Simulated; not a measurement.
# WS2/WSe2 (heterobilayer): band edges against the vacuum level

How far do hybrids and GW move each band edge of WS2/WSe2 (heterobilayer) on an absolute scale?

Program: an electronic-structure code. Level of theory: density functionals and G0W0, plane waves, PAW, Coulomb interaction cut off across the vacuum. Results are calculated unless marked as measured.

Most raw output is cut from this account.

**1. The structure**

The cell holds 6 atoms: 2 W, 2 S and 2 Se. Its edges and angles: a = 3.219 Å, b = 3.219 Å, c = 42.100 Å, α = 90.0°, β = 90.0°, γ = 120.0°. Regions: layer 1 (WS2), 3 atoms (1 W and 2 S); layer 2 (WSe2), 3 atoms (1 W and 2 Se). Vacuum lies along c.

The structure was relaxed with PBE-D3(BJ). In the band run's own cell and settings the largest force is 0.12 eV/Å. The runs that relaxed it are not among those shown. Spin-orbit coupling is left out unless a step names it. The default PAW set here is soft_2. Its files were made with PBE. The Coulomb interaction is cut off across the vacuum.

**2. PBE, 9×9×1 mesh**

Levels along a band path, at the cheap level, show where the edges lie and whether the meshes to come will hold them.

This step: DFT, PBE, plane waves, PAW.

input.yaml

```yaml
crystal:
  lattice:
    - [3.2186971181, 0.0, 0.0]
    - [-1.6093485591, 2.7874734714, 0.0]
    - [0.0, 0.0, 42.1]
  atoms:
    - { symbol: W, position: [0.3333333333, 0.6666666667, 0.424600387] }
    - { symbol: S, position: [0.6666666667, 0.3333333333, 0.4614592014] }
    - { symbol: S, position: [0.6666666667, 0.3333333333, 0.3876700967] }
    - { symbol: W, position: [0.6666666667, 0.3333333333, 0.571715632] }
    - { symbol: Se, position: [0.0, 0.0, 0.6123299033] }
    - { symbol: Se, position: [0.0, 0.0, 0.5311489158] }
  periodic: [true, true, false]
kpoints:
  mp_grid: { grid: [9, 9, 1] }
  band_path:
    path:
      - [0, 0, 0]
      - [0.5, 0, 0]
      - [0.3333333333333, 0.3333333333333, 0]
      - [0, 0, 0]
    npoints: 10
hamiltonian:
  xc: pbe
scf:
  occupations: { method: fermi_dirac, width: 0.02 }
  n_extra_bands: 6
output:
  eigenvalues: true
  forces: true
  stress: true
  write_density: true
  write_potential: true
  elf: true
  volumetric_format: npy
```

Launch:

```sh
$ dft run input.yaml --threads 3 --pin off --max-ram 92160MiB --backend cuda --events-out ev --progress --plain --runs-dir out --devices 1 --max-vram 13GiB  # rebuilt from the run's record
```

It took 10 s on 1 × NVIDIA H100 80GB HBM3 (shared by 6 runs) with 3 threads of AMD EPYC 7R13 (Zen 3), shared host; peak memory 1.1 GiB.

This step gave:

| Property | Result |
| --- | --- |
| filled bands | 36 |
| gap | 1.015 eV |
| valence top at | Γ |
| conduction bottom at | K |
| least direct gap | 1.047 eV |
| cell height | 42.1 Å |
| thickness between outer atoms | 9.458 Å |
| ionisation potential (top face) | 4.959 eV |
| electron affinity (top face) | 3.944 eV |

The gap is indirect, with the least direct gap 0.03 eV higher.

Table of planar mean of the electrostatic potential energy by height above the sheet's middle:

```
height above the sheet's middle (Å)  planar mean of the electrostatic potential energy (eV)
                                -11                                                  0.0907
                                -10                                                  0.0907
                                 -9                                                  0.0906
                                 -8                                                  0.0886
                                 -7                                                  0.0491
                                 -6                                                  -0.822
                                 -5                                                   -11.9
                                 -4                                                   -12.7
                                 -3                                                   -21.9
                                 -2                                                   -13.2
                                 -1                                                   -7.06
                                  0                                                   -1.42
                                  1                                                   -9.73
                                  2                                                   -10.9
                                  3                                                   -21.9
                                  4                                                   -10.9
                                  5                                                   -9.83
                                  6                                                   -1.35
                                  7                                                  -0.155
                                  8                                                 -0.0945
                                  9                                                 -0.0909
                                 10                                                 -0.0907
                                 11                                                 -0.0907
```

**3. HSE06, 9×9×1 mesh**

HSE06 mixes in a quarter of exact exchange at short range. Exchange couples all pairs of k points, which makes a full band path dear, so levels are read on the mesh and at chosen points.

This step: DFT, HSE06, plane waves, PAW.

Edit input.yaml of step 2 so:

```diff
@@ -16,12 +16,8 @@
   band_path:
-    path:
-      - [0, 0, 0]
-      - [0.5, 0, 0]
-      - [0.3333333333333, 0.3333333333333, 0]
-      - [0, 0, 0]
-    npoints: 10
+    path: [[0.0, 0.0, 0.0], [0.5, 0.0, 0.0], [0.3333333333, 0.3333333333, 0.0]]
+    npoints: 1
 hamiltonian:
-  xc: pbe
+  xc: hse06
 scf:
-  occupations: { method: fermi_dirac, width: 0.02 }
+  occupations: { method: fixed }
   n_extra_bands: 6
@@ -29,7 +25 @@
   eigenvalues: true
-  forces: true
-  stress: true
-  write_density: true
-  write_potential: true
-  elf: true
-  volumetric_format: npy
```

Wall time 43 s (1 × NVIDIA H100 80GB HBM3 (shared by 6 runs) with 3 threads); peak memory 2.1 GiB.

This step gave:

| Item | Value |
| --- | --- |
| gap | 1.441 eV |
| valence top at | Γ |
| conduction bottom at | K |
| least direct gap | 1.454 eV |
| cell height | 42.1 Å |
| thickness between outer atoms | 9.458 Å |
| ionisation potential (top face) | 5.370 eV |
| electron affinity (top face) | 3.929 eV |
| exact-exchange fraction | 0.25 |

The gap stands +0.43 eV against PBE.

**4. G0W0@PBE, 339 bands, 9×9×1 mesh**

G0W0 replaces the xc potential by the self-energy, built once from these orbitals. Only a window of levels is corrected, while the sums run over the empty bands that the input names.

This step: G0W0 on PBE, plane waves, PAW.

Edit input.yaml of step 3 so:

```diff
@@ -15,11 +15,11 @@
   mp_grid: { grid: [9, 9, 1] }
-  band_path:
-    path: [[0.0, 0.0, 0.0], [0.5, 0.0, 0.0], [0.3333333333, 0.3333333333, 0.0]]
-    npoints: 1
 hamiltonian:
-  xc: hse06
+  xc: pbe
 scf:
   occupations: { method: fixed }
-  n_extra_bands: 6
-output:
-  eigenvalues: true
+gw:
+  n_empty_bands: 303
+  ecut_chi: 50
+  qp_bands: [v2, c2]
+  qp_kpoints: band_edges
+  screening: { model: contour_deformation }
```

Wall time 81 s (1 × NVIDIA H100 80GB HBM3 (shared by 6 runs) with 3 threads); peak memory 2 GiB; 2.3 min of CPU time.

Numbers from this step:

- bands summed: 339
- plane waves in the screening matrix: 283
- G0W0 gap on the mesh: 1.633 eV
- k of the valence top: 0, 0, 0
- k of the conduction bottom: 0.3333, 0.3333, 0
- starting gap on the mesh: 1.015 eV
- least direct G0W0 gap on the computed points: 1.729 eV

The gap on the mesh goes from 1.01 eV to 1.63 eV, a correction of +0.62 eV. Between the two edge states, bare exchange in place of the xc potential would open the gap by 4.70 eV, and correlation takes back 4.08 eV.

**5. G0W0@PBE, 768 bands, 9×9×1 mesh**

Bands and screening cutoff are moved together, since each hides the error of the other.

Edit input.yaml of step 4 so:

```diff
@@ -19,5 +19,6 @@
   occupations: { method: fixed }
+  convergence: { dr2_threshold: 1.0e-10 }
 gw:
-  n_empty_bands: 303
-  ecut_chi: 50
+  n_empty_bands: 732
+  ecut_chi: 90.0
   qp_bands: [v2, c2]
```

It took 3 min on 1 × NVIDIA H100 80GB HBM3 (shared by 6 runs) with 3 threads; peak memory 3.7 GiB; 4.9 min of CPU time.

Numbers from this step:

| Quantity | Value |
| --- | --- |
| bands summed | 768 |
| plane waves in the screening matrix | 791 |
| G0W0 gap on the mesh | 1.652 eV |
| k of the valence top | 0, 0, 0 |
| k of the conduction bottom | 0.3333, 0.3333, 0 |
| starting gap on the mesh | 1.015 eV |
| least direct G0W0 gap on the computed points | 1.713 eV |

Against the run with 9×9×1 mesh, 303 empty bands, screening to 50 eV, the gap moves by +0.018 eV.

**6. Edges on one scale**

Energies in eV below the vacuum level of the top face. Times are wall times on 1 × NVIDIA H100 80GB HBM3 (shared by 6 runs) with 3 threads of AMD EPYC 7R13 (Zen 3), shared host, good to a factor of about two.

```
              level   mesh  ionisation potential  electron affinity  difference   time
                PBE  9×9×1                  4.96               3.94        1.01   10 s
              HSE06  9×9×1                  5.37               3.93        1.44   43 s
G0W0@PBE, 339 bands  9×9×1                  4.84               3.21        1.63   81 s
G0W0@PBE, 768 bands  9×9×1                  5.16               3.51        1.65  3 min
```

**7. Results**

| Quantity | Value |
| --- | --- |
| PBE | IP 4.96 eV, EA 3.94 eV |
| HSE06 | IP 5.37 eV, EA 3.93 eV |
| G0W0@PBE, 768 bands (short of the band limit) | IP 5.16 eV, EA 3.51 eV |
| estimated G0W0 limit | IP 5.41 eV, EA 3.74 eV |
| known limits | not at the basis limit; coarse mesh for a sheet; no spin-orbit coupling |

What this shows: From 339 to 768 bands the ionisation potential grows by +0.32 eV while the gap changes by +0.02 eV. A line in one over the bands estimates limits of 5.41 eV and 3.74 eV. Against PBE, G0W0 at that limit moves the valence edge by −0.45 eV and the conduction edge by +0.20 eV. The sheet has a dipole: the vacuum levels of its two faces differ (by 0.18 eV in one of the runs), so the bottom face's values shift. Absolute G0W0 levels, the valence edge above all, usually converge more slowly with bands than the gap, and all values hold for this one mesh. The mesh in the plane is coarse for a sheet; gap and any exciton binding can still move on denser ones. The many-body steps are scalar-relativistic: spin-orbit coupling is not in them.

[Paths, hosts, dates, memory and timing lines, banners, echoed tables and standing remarks are left out of the program output.]

[Logs are printed without paths, hosts, clocks, repeated set-up lines and the standing remarks that a program may print on its own settings, such as how far it seeks lower states.]

[Runs of the session that timed out or met a known fault of the program may be left out.]

[Cells called generated may have been cut or substituted from an entry of the Crystallography Open Database or the Materials Project.]

[Hosts, paths, dates, database ids (printed as entryN), source tags and the programs' standing remarks are cut or masked in the printed files.]
